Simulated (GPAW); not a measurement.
Records of electronic-structure calculations.

**2H-CrSeTe monolayer: work function by functional and basis**

The cell holds 3 atoms: 1 Te, 1 Cr and 1 Se. Cell: a = 3.346 Å, b = 3.346 Å, c = 19.279 Å, α = 90.0°, β = 90.0°, γ = 120.0°. Vacuum lies along c.

```
method                                                                              : GPAW, PAW setups; slab in vacuum (and 2 further levels or steps)
program                                                                             : GPAW 26.7.0
settings of one run                                                                 : mode pw, cutoff 400 eV, PBE, k mesh (9, 9), fermi-dirac smearing, smearing width 0.05 eV, nbands 160, dipole on, probe 5.8 Å, vac 8 Å
cost                                                                                : 9 runs, 6.1 min in all on 1 thread of Arm Neoverse V1, shared host (the runs of this entry)
notes                                                                               : This run has no spin polarisation, although Cr can carry a moment. The levels nearest the Fermi level on the mesh lie 0.634 eV apart, so the slab is gapped there: the smearing puts the Fermi level inside the gap, and from either face the ionisation energy is the work function plus 0.35 eV. Both are Kohn-Sham levels on the mesh, and semilocal gaps are too small, so the affinity tends to come out too large and the ionisation energy too small. Work functions of a gapped slab move with the place of the Fermi level in the gap; over the runs without a planted fault the highest filled level on the mesh lies 5.25 (lcao) to 5.85 eV (vdW-DF2) under the upper vacuum level. The relaxation of atoms and cell ran in a fully periodic cell without the dipole layer, so the atoms of this polar layer felt a small spurious field. The runs had no spin polarisation, so a magnetic state, which thin layers of d-metal atoms can have, wasn’t tested. The layer’s cell and atoms come from the relaxation; spin-orbit coupling and temperature are left out.
work function, upper and lower face (Fermi level placed in the gap by the smearing) : 5.132 and 4.344 eV
ionisation energy from the upper face (highest filled level on the mesh)            : 5.48 eV
electron affinity from the upper face (lowest empty Kohn-Sham level on the mesh)    : 4.84 eV
dipole along the normal                                                             : -0.0424 e Å
```

With plane waves and PBE the ionisation energy from the upper face is 5.48 eV and the Kohn-Sham electron affinity 4.84 eV. The two faces differ by 0.79 eV, the step that the slab's dipole makes (e p/(ε0 A) gives 0.79 eV), so the dipole layer is needed.

[Logs are printed without paths, hosts, clocks, repeated set-up lines and the standing remarks that a program may print on its own settings, such as how far it seeks lower states.]

[Hosts, paths, dates, database ids (printed as entryN), source tags and the programs' standing remarks are cut or masked in the printed files.]
